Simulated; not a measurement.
## 1T-PbClBr bilayer, AA: dipole of the cell against applied field, fitted and tested on a withheld row

System: 1T-PbClBr bilayer, AA, 2 Br, 2 Pb and 2 Cl in the cell. Cell as run: a = 4.376, b = 4.376, c = 27.216 Å, angles 90.0, 90.0, 120.0°, 6 atoms. From the study “1T-PbClBr bilayer (AA) in a perpendicular field”.

Method: plane-wave DFT, PBE-D3(BJ), built-in PAW; response to a field along the normal, atoms held. The program's warnings: xc potential rough in thin density. Semilocal functionals give gaps that are too small, and excitons are not included. The field series itself is without spin-orbit coupling.

Results; the value marked ? is withheld:

```csv
applied field (V/Å),dipole of the cell (e·Å)
-0.25,-0.2101
-0.03,-0.0350
0,-0.0111
0.03,0.0128
0.15,?
0.25,0.1881
```

**Question.** What dipole of the cell should the row at applied field = 0.15 V/Å hold? Fit a suitable law to the other rows.

**Law.** In a weak field the induced dipole is proportional to the field, so the points should lie on a straight line whose intercept is the permanent dipole. In symbols, p = c0 + c1 F, with dipole of the cell in e·Å.

**Fit.** Least squares on 5 rows: the means are 0 for F and -0.01106 for the value; the sums about the means are Sxx = 0.1268 and Sxy = 0.100984. So c1 = Sxy/Sxx = 0.796404 and c0 = -0.01106 − c1 × 0 = -0.01106.

```csv
applied field (V/Å),computed,fit,computed − fit
-0.25,-0.2101,-0.21016,0.00006
-0.03,-0.0350,-0.03495,-0.00005
0,-0.0111,-0.01106,-0.00004
0.03,0.0128,0.01283,-0.00003
0.25,0.1881,0.18804,0.00006
```

The slope, 0.796 e Å²/V, is the response of the cell; times 14.40 eV Å it is a polarisability volume α of 11.5 Å³. Over the cell's area of 16.58 Å², 4πα/A = 8.69 Å, which in a slab model is d (1 − 1/ε).

**Prediction.** At applied field = 0.15 V/Å the law predicts 0.10840 e·Å. The computed value is 0.1084 e·Å, within one unit of its last digit of the prediction. The row lies between fitted rows, so this is an interpolation. The miss is of the size of the rounding of the printed values.

Measured cost of this study's runs, whether or not they are used above (PBE-D3(BJ), PbBrCl, 6 atoms, k-mesh 18×18×1, cutoff 420 eV), all on 4 threads of AMD EPYC 9R14 (Zen 4), shared host:

| run | runs | wall time |
| --- | --- | --- |
| SCF, bands and DOS | 2 | 20 to 22 s each |
| SCF and bands | 4 | 15 s each |

[Logs are printed without paths, hosts, clocks, repeated set-up lines and the standing remarks that a program may print on its own settings, such as how far it seeks lower states.]

[Hosts, paths, dates, database ids (printed as entryN), source tags and the programs' standing remarks are cut or masked in the printed files.]

[Maps of the electrostatic potential energy from the program leave out the sawtooth potential of an applied field or a dipole correction, so their vacuum need not be flat; planar profiles and work functions include it.]
